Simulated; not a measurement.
Planning a run of the program on InS/InS/InS (GaSe type multilayer). The input:

```yaml
crystal:
  lattice:
    - [3.8790515549, 0.0, 0.0]
    - [-1.9395257775, 3.3593571891, 0.0]
    - [0.0, 0.0, 65.9]
  atoms:
    - { symbol: In, position: [0.3333333333, 0.6666666667, 0.3983953091] }
    - { symbol: In, position: [0.3333333333, 0.6666666667, 0.3559387822] }
    - { symbol: S, position: [0.6666666667, 0.3333333333, 0.4163615511] }
    - { symbol: S, position: [0.6666666667, 0.3333333333, 0.3378664624] }
    - { symbol: In, position: [0.6666666667, 0.3333333333, 0.5212233327] }
    - { symbol: In, position: [0.6666666667, 0.3333333333, 0.4787766673] }
    - { symbol: S, position: [0.3333333333, 0.6666666667, 0.5391802564] }
    - { symbol: S, position: [0.3333333333, 0.6666666667, 0.4608197436] }
    - { symbol: In, position: [0.3333333333, 0.6666666667, 0.6440612178] }
    - { symbol: In, position: [0.3333333333, 0.6666666667, 0.6016046909] }
    - { symbol: S, position: [0.6666666667, 0.3333333333, 0.6621335376] }
    - { symbol: S, position: [0.6666666667, 0.3333333333, 0.5836384489] }
  periodic: [true, true, false]
kpoints:
  mp_grid: { grid: [9, 9, 1] }
hamiltonian:
  xc: pbe
  pseudopotentials: { kind: paw, paw: { folder: soft_1 } }
scf:
  occupations: { method: fixed }
  n_extra_bands: 8
output:
  eigenvalues: true
  forces: true
  stress: true
  band_densities: [{ e_range: [-0.08, 0] }, { e_range: [1.13, 1.26] }]
  volumetric_format: npy
```

```sh
dft run input.yaml --threads 8 --pin off --max-ram 17510MiB --backend cpu --events-out ev --progress --plain --runs-dir out
```

Question: Estimate wall time and host memory on 8 threads of Arm Neoverse V2, shared host.

It took 15 s; on shared hardware allow 7.5 s to 30 s. Peak host memory was 2.4 GiB. The sizes that set the cost: 16985 plane waves a state, 12 irreducible k points and 11 SCF cycles.

[Paths, hosts, dates, memory and timing lines, banners, echoed tables and standing remarks are left out of the program output.]

[Logs are printed without paths, hosts, clocks, repeated set-up lines and the standing remarks that a program may print on its own settings, such as how far it seeks lower states.]

[Runs of the session that timed out or met a known fault of the program may be left out.]

[Cells called generated may have been cut or substituted from an entry of the Crystallography Open Database or the Materials Project.]

[Hosts, paths, dates, database ids (printed as entryN), source tags and the programs' standing remarks are cut or masked in the printed files.]
